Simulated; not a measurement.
**1T-BiTeI monolayer in a perpendicular field**

Aim: how the 1T-BiTeI monolayer screens a field along its normal, and what the field does to its bands. A positive field points along +c.

Program: an electronic-structure code. Level of theory: plane-wave DFT, PBE-D3(BJ), built-in PAW (set soft_1); PAW set soft_1. Results are calculated unless marked as measured.

Most raw output is cut from this account.

## 1. The structure

The cell holds 3 atoms: 1 I, 1 Bi and 1 Te. Its edges and angles: a = 4.377 Å, b = 4.377 Å, c = 37.426 Å, α = 90.0°, β = 90.0°, γ = 120.0°. Vacuum lies along c.

## 2. Relaxing the slab

The starting cell is a guess, so the in-plane lattice and the atoms are relaxed first, with the slab cut off from its images along the normal.

File input.yaml:

```yaml
crystal:
  lattice:
    - [4.37725, 0.0, 0.0]
    - [-2.188625, 3.7908096987, 0.0]
    - [0.0, 0.0, 37.4256481377]
  atoms:
    - { symbol: I, position: [0.6666666667, 0.3333333333, 0.4569059148] }
    - { symbol: Bi, position: [0.0, 0.0, 0.5019301871] }
    - { symbol: Te, position: [0.3333333333, 0.6666666667, 0.5430940852] }
  periodic: [true, true, false]
kpoints:
  mp_grid: { grid: [12, 12, 1] }
hamiltonian:
  xc: pbe
  dispersion: d3bj
  pseudopotentials: { kind: paw, paw: { folder: soft_1 } }
scf:
  occupations: { method: fermi_dirac, width: 0.05 }
  convergence: { dr2_threshold: 1.0e-09 }
relax:
  f_tol: 0.004
  max_steps: 90
  cell: {}
output:
  write_potential: true
  write_density: true
  volumetric_format: npy
```

Launch:

```
$ dft run input.yaml --threads 2 --pin off --max-ram 3072MiB --backend cpu --events-out ev --progress --plain --runs-dir out
```

Run time: 2.4 min. Hardware: 2 threads of Arm Neoverse V1, shared host; peak memory 0.85 GiB; 4.8 min of CPU time.

Relaxation path:

```
step  energy less that of the first step (eV)  largest force component (eV/Å)  volume (Å³)
   1                                   0.0000                          1.8770       621.02
   2                                  -0.3999                          0.5884       626.59
   3                                  -0.4411                          0.2103       623.45
   4                                  -0.4501                          0.0246       618.87
   5                                  -0.4517                          0.0275       614.05
   6                                  -0.4521                          0.0115       610.72
   7                                  -0.4522                          0.0007       610.37
  8*                                  -0.4520                          0.0007       610.37
```

Relaxation steps marked * repeat the geometry before them on a plane-wave basis chosen anew for their cell, so energy and pressure can jump there.

The run keeps the 6 symmetry operations that it works with, so distortions that break them were not tested.

```
cell as run  before  after  change
      a (Å)   4.377  4.340  -0.9 %
      b (Å)   4.377  4.340  -0.9 %
```

The atoms that moved most (Å, along periodic axes as changes of fractional coordinates times the final cell, across vacuum about the mean position):

```
atom     dx     dy      dz  length
  I1  0.000  0.000  -0.331   0.331
 Te3  0.000  0.000   0.262   0.262
 Bi2  0.000  0.000   0.069   0.069
```

The relaxed structure:

```xyz
3
Lattice="4.3396 0.0000 0.0000 -2.1698 3.7582 0.0000 0.0000 0.0000 37.4256" Properties=species:S:1:pos:R:3
I     2.1698    1.2527   16.7692
Bi    0.0000    0.0000   18.8542
Te    0.0000    2.5055   20.5873
```

The lattice constant a goes from 4.377 to 4.340 Å.

## 3. Single point, field 0

A sawtooth potential applies the field, turning back in the middle of the vacuum. With the dipole correction the typed value is the field outside the slab. The induced dipole is small, so the SCF threshold is tight.

The cell differs from the one that the last finished run ended in (c 37.426 → 21.818 Å).

File input.yaml:

```yaml
crystal:
  lattice:
    - [4.3395851972, 0.0, 0.0]
    - [-2.1697925986, 3.7581910226, 0.0]
    - [0.0, 0.0, 21.8181411247]
  atoms:
    - { symbol: I, position: [0.6666666667, 0.3333333333, 0.4125007694] }
    - { symbol: Bi, position: [0.0, 0.0, 0.5080637641] }
    - { symbol: Te, position: [0.3333333333, 0.6666666667, 0.5874992306] }
kpoints:
  mp_grid: { grid: [12, 12, 1] }
  band_path:
    path: [[0, 0, 0], [0.5, 0, 0], [0.33333333, 0.33333333, 0], [0, 0, 0]]
    npoints: 16
hamiltonian:
  xc: pbe
  dispersion: d3bj
  pseudopotentials: { kind: paw, paw: { folder: soft_1 } }
scf:
  occupations: { method: fermi_dirac, width: 0.02585 }
  convergence: { dr2_threshold: 1.0e-10 }
efield:
  axis: 3
  dipole_correction: true
  ramp_position: 0.97
  ramp_width: 0.06
  amplitude: 0
output:
  dos: { projected: true, e_range: [-6, 5] }
  write_potential: true
  write_density: true
  volumetric_format: npy
  elf: true
```

The job ended after 25 s (2 threads; peak memory 0.67 GiB).

This step gave:

```yaml
gap_on_the_k_mesh: 1.630 eV
dipole_along_the_normal: 0.03335 e·Å
gap_along_the_path: 1.630 eV
smallest_direct_gap_along_the_path: 1.996 eV
step_between_the_vacuum_levels: -0.3700 eV
ionisation_energy_upper_face: 5.546 eV
electron_affinity_upper_face: 3.915 eV
ionisation_energy_lower_face: 5.916 eV
gap_the_smaller_of_path_and_mesh: 1.630 eV
```

Running mean over a fixed 2.8 Å (it still follows the layers) of the planar mean; the ramp of the sawtooth is left out. Electron's electrostatic potential energy less the Fermi level against z:

```
z (Å)  electron's electrostatic potential energy less the Fermi level (eV)
    3                                                                 5.07
    4                                                                 5.07
    5                                                                 5.07
    6                                                                 5.03
    7                                                                 4.10
    8                                                                0.880
    9                                                                -1.68
   10                                                                -4.57
   11                                                                -5.03
   12                                                                -5.38
   13                                                                -1.96
   14                                                                 1.37
   15                                                                 4.08
   16                                                                 4.67
   17                                                                 4.70
   18                                                                 4.70
```

The density of states has structure finer than the step of the table below, so its rows give means over 0.25 eV, whole bins alone (the curve runs from -6 to 2.77 eV). Peaks (eV: height): -4.350: 7.95, -2.170: 11.1, -1.670: 9.03, -1.370: 9.50, 1.940: 7.45, 2.220: 9.31, 2.440: 20.0.

Density of states against energy, zero at the Fermi level of the run, which the smearing sets inside the gap; means over each step:

energy (eV), density of states (states/eV a cell) and a bar:
```
    -5.00        0.0 
    -4.75        0.2 #
    -4.50        2.3 ###########
    -4.25        2.5 ###########
    -4.00        2.0 #########
    -3.75        2.4 ###########
    -3.50        3.5 ################
    -3.25        3.4 ###############
    -3.00        2.9 #############
    -2.75        2.0 #########
    -2.50        1.5 #######
    -2.25        4.7 #####################
    -2.00        4.1 ###################
    -1.75        4.9 ######################
    -1.50        4.8 ######################
    -1.25        3.9 ##################
    -1.00        2.2 ##########
    -0.75        0.2 #
    -0.50        0.0 
    -0.25        0.0 
     0.00        0.0 
     0.25        0.0 
     0.50        0.0 
     0.75        0.0 
     1.00        0.3 #
     1.25        1.1 #####
     1.50        3.3 ###############
     1.75        3.7 #################
     2.00        3.2 ###############
     2.25        5.4 #########################
     2.50        6.6 ##############################
```

Projected DOS per atom over height of the atomic layer and energy from the Fermi level. Layers: I Bi Te from below.

Ten even steps from '0' (0.00 states/eV) to '9' (2.57 states/eV), each cell a mean:
```
164
296
183
152
000
000
000
000
000
204
718
908
816
311
432
543
332
232
121
000
000
000
```
Columns: height of the atomic layer (Å) from 9 to 12.8 (not evenly spaced); rows upwards: energy from the Fermi level (eV) from -5.96 to 2.77.

Electronic bands along the path, in eV, zero at the Fermi level of the run, which the smearing sets inside the gap:

```
  point  band 21  band 22  band 23  band 24  band 25  band 26  band 27  band 28
      Γ    -1.86    -1.31    -1.21    -1.21     0.79     1.45     1.45     4.17
halfway    -2.59    -2.03    -1.37    -1.19     1.35     2.07     2.40     4.49
      M    -3.07    -2.26    -1.66    -1.58     1.48     2.33     2.36     4.00
halfway    -3.41    -2.10    -1.98    -1.38     1.99     2.23     2.51     4.59
      K    -3.89    -2.11    -1.97    -1.44     1.97     2.45     2.83     5.98
halfway    -2.66    -2.01    -1.74    -0.98     1.62     2.11     2.41     4.71
      Γ    -1.86    -1.31    -1.21    -1.21     0.79     1.45     1.45     4.17
```

Valence density in the ca plane at fractional y = 0.000, with atoms of Bi within 0.2 Å of it. It is the smooth field of the valence electrons, not physical close to the nuclei.

Values in e/Å³, 6 rows by 16 columns, each cell a mean:
```
0.0 0.0 0.0 0.0 0.0 0.1 1.2 4.1 0.5 0.0 0.0 0.0 0.0 0.0 0.0 0.0
0.0 0.0 0.0 0.0 0.1 0.1 0.2 0.4 0.2 0.1 0.0 0.0 0.0 0.0 0.0 0.0
0.0 0.0 0.0 0.0 0.1 0.3 0.1 0.1 0.2 0.2 0.0 0.0 0.0 0.0 0.0 0.0
0.0 0.0 0.0 0.0 0.1 0.2 0.1 0.1 0.2 0.2 0.0 0.0 0.0 0.0 0.0 0.0
0.0 0.0 0.0 0.0 0.0 0.1 0.3 0.9 0.2 0.1 0.0 0.0 0.0 0.0 0.0 0.0
0.0 0.0 0.0 0.0 0.0 0.1 1.5 5.5 0.7 0.0 0.0 0.0 0.0 0.0 0.0 0.0
```
Columns run along c (16.0 Å, from fractional 0.18 to 0.91 of the cell), rows up along a (4.3 Å). Atoms in or near the plane, at fractional coordinates: Bi at (0.51, 0.00).

ELF in the ca plane at fractional y = 0.000, with atoms of Bi within 0.2 Å of it. It is the smooth field of the valence electrons, not physical close to the nuclei.

Ten even steps from '0' (0.00) to '9' (0.77), each cell a mean:
```
00000000000000013542135421000000000000000000
00000000000011112455454322110000000000000000
00000000001345543345544455542100000000000000
00000000014689986322335678875310000000000000
00000000135899998521136788887521000000000000
00000000135899998521136788987531000000000000
00000000125799997411235788886420000000000000
00000000012467764234444567654210000000000000
00000000000123322355554433321000000000000000
00000000000000013553245321100000000000000000
00000000000000013541224420000000000000000000
```
Columns run along c (16.0 Å, from fractional 0.18 to 0.91 of the cell), rows up along a (4.3 Å). Atoms in or near the plane, at fractional coordinates: Bi at (0.51, 0.00).

Electrostatic potential energy in the ca plane at fractional y = 0.000, with atoms of Bi within 0.2 Å of it. With pseudopotentials it is smooth inside the atoms' cores, unlike the true potential.

Values in eV, 6 rows by 16 columns, each cell a mean:
```
  4   4   4   4   4   2 -20 -36 -12   2   4   4   4   4   4   4
  4   4   4   4   3   1  -3 -11  -2   1   3   4   4   4   4   4
  4   4   4   4   1  -1   1   1  -1  -1   3   4   4   4   4   4
  4   4   4   4   2  -1   1   0  -1  -1   3   4   4   4   4   4
  4   4   4   4   3   2  -7 -20  -3   2   3   4   4   4   4   4
  4   4   4   4   4   2 -23 -37 -15   2   4   4   4   4   4   4
```
Columns run along c (16.0 Å, from fractional 0.18 to 0.91 of the cell; values clipped at the 3rd and 97th percentile), rows up along a (4.3 Å). Atoms in or near the plane, at fractional coordinates: Bi at (0.51, 0.00).

The gap is 1.63 eV, with the valence edge 5.55 eV and the conduction edge 3.92 eV under the upper vacuum level. Spin-orbit coupling, left out in this run, matters for the bands of elements this heavy.

## 4. Single point, field 0.1 V/Å

input.yaml, as its differences from that of step 3:

```diff
@@ -24,7 +24,6 @@
   dipole_correction: true
-  ramp_position: 0.97
-  ramp_width: 0.06
-  amplitude: 0
+  ramp_position: 0.9578
+  ramp_width: 0.0839
+  amplitude: 0.1
 output:
-  dos: { projected: true, e_range: [-6, 5] }
   write_potential: true
@@ -32,2 +31 @@
   volumetric_format: npy
-  elf: true
```

Elapsed: 24 s, on 2 threads; peak memory 0.6 GiB; 48 s of CPU time.

The dipole is 0.0884 e·Å, 0.0550 e·Å from its value without field, and the gap 1.625 eV.

## 5. Atoms held, field -0.1 V/Å

input.yaml, as its differences from that of step 4:

```diff
@@ -26,3 +26,3 @@
   ramp_width: 0.0839
-  amplitude: 0.1
+  amplitude: -0.1
 output:
```

The job ended after 24 s (2 threads; peak memory 0.6 GiB; 48 s of CPU time).

The dipole is -0.0217 e·Å, -0.0551 e·Å from its value without field, and the gap 1.635 eV.

## 6. Response, atoms held

This step: plane-wave DFT, PBE-D3(BJ), built-in PAW (set soft_1); response to a field along the normal, atoms held; PAW set soft_1.

The dipoles give the slope, and the difference of two potentials shows where the field is screened.

This step gave:

```
equivalent conductor thickness p/(ε₀AE) : 6.106 Å
distance between the outer atoms        : 3.818 Å
```

Table of dipole of the cell by applied field:

```
applied field (V/Å)  dipole of the cell (e·Å)
            -0.1000                   -0.0217
             0.0000                    0.0333
             0.1000                    0.0884
```

Local field over the applied field, running mean. From the potentials at -0.1 and 0.1 V/Å; running mean over 2.5 Å. Table of local field over applied field by z:

z (Å), local field over applied field and a bar:
```
      4.5      0.999 ##############################
      5.0      0.996 ##############################
      5.5      0.987 ##############################
      6.0      0.962 #############################
      6.5      0.903 ###########################
      7.0      0.789 ########################
      7.5      0.631 ###################
      8.0      0.456 #############
      8.5      0.288 ########
      9.0      0.157 ####
      9.5      0.086 ##
     10.0      0.059 #
     10.5      0.043 #
     11.0      0.032 
     11.5      0.026 
     12.0      0.030 
     12.5      0.064 #
     13.0      0.160 ####
     13.5      0.311 #########
     14.0      0.486 ##############
     14.5      0.659 ####################
     15.0      0.809 ########################
     15.5      0.911 ###########################
     16.0      0.964 #############################
     16.5      0.987 ##############################
     17.0      0.995 ##############################
     17.5      0.998 ##############################
```

Electrons, planar mean, per unit field. Induced electron density against z:

```
z (Å)  induced electron density (e/Å³ per V/Å)
  4.5                                   5.3e-6
  5.0                                   1.8e-5
  5.5                                   5.8e-5
  6.0                                   1.8e-4
  6.5                                   5.0e-4
  7.0                                  0.00126
  7.5                                  0.00265
  8.0                                  0.00336
  8.5                                  0.00173
  9.0                                   8.1e-4
  9.5                                   1.9e-4
 10.0                                  -3.5e-4
 10.5                                  -2.0e-4
 11.0                                   4.9e-4
 11.5                                   6.6e-4
 12.0                                  -2.1e-4
 12.5                                  -4.3e-4
 13.0                                 -0.00123
 13.5                                 -0.00206
 14.0                                 -0.00326
 14.5                                 -0.00229
 15.0                                 -0.00110
 15.5                                  -4.5e-4
 16.0                                  -1.7e-4
 16.5                                  -6.2e-5
 17.0                                  -2.1e-5
 17.5                                  -6.9e-6
```

The smaller of the gaps on the path and on the k-mesh, counted as 0 under 0.03 eV. Table of gap by applied field:

```
applied field (V/Å)  gap (eV)
            -0.1000      1.64
             0.0000      1.63
             0.1000      1.62
```

By hand: between -0.1 and 0.1 V/Å the dipole changes by 0.1101 e·Å, a slope of 0.5503 e·Å²/V. A perfect conductor of thickness t has p = ε₀AEt, so t = 180.95 × 0.5503 / 16.309 = 6.11 Å (e/ε₀ = 180.95 V·Å, A in Å²).

The induced dipole is that of a conductor 6.11 Å thick.

## 7. Outcome

* gap without field: 1.63 eV
* ionisation energy, upper face: 5.55 eV
* electron affinity, upper face: 3.92 eV
* step between the vacuum levels: -0.370 eV
* equivalent conductor thickness, atoms held: 6.11 Å

In words: The induced dipole equals that of a perfect conductor 6.11 Å thick, while the outer atoms lie 3.82 Å apart; an out-of-plane ε follows only once a thickness t is chosen, by 1 − 1/ε = 6.11 Å / t. The two faces differ: the vacuum level above lies 0.37 eV lower than the one below. The gap stays within 0.01 eV of 1.63 eV over the fields run, up to 0.1 V/Å in size. Semilocal functionals give gaps that are too small, and excitons are not included. Spin-orbit coupling is left out, which matters for the bands of elements this heavy.

[Logs are printed without paths, hosts, clocks, repeated set-up lines and the standing remarks that a program may print on its own settings, such as how far it seeks lower states.]

[Hosts, paths, dates, database ids (printed as entryN), source tags and the programs' standing remarks are cut or masked in the printed files.]

[Maps of the electrostatic potential energy from the program leave out the sawtooth potential of an applied field or a dipole correction, so their vacuum need not be flat; planar profiles and work functions include it.]
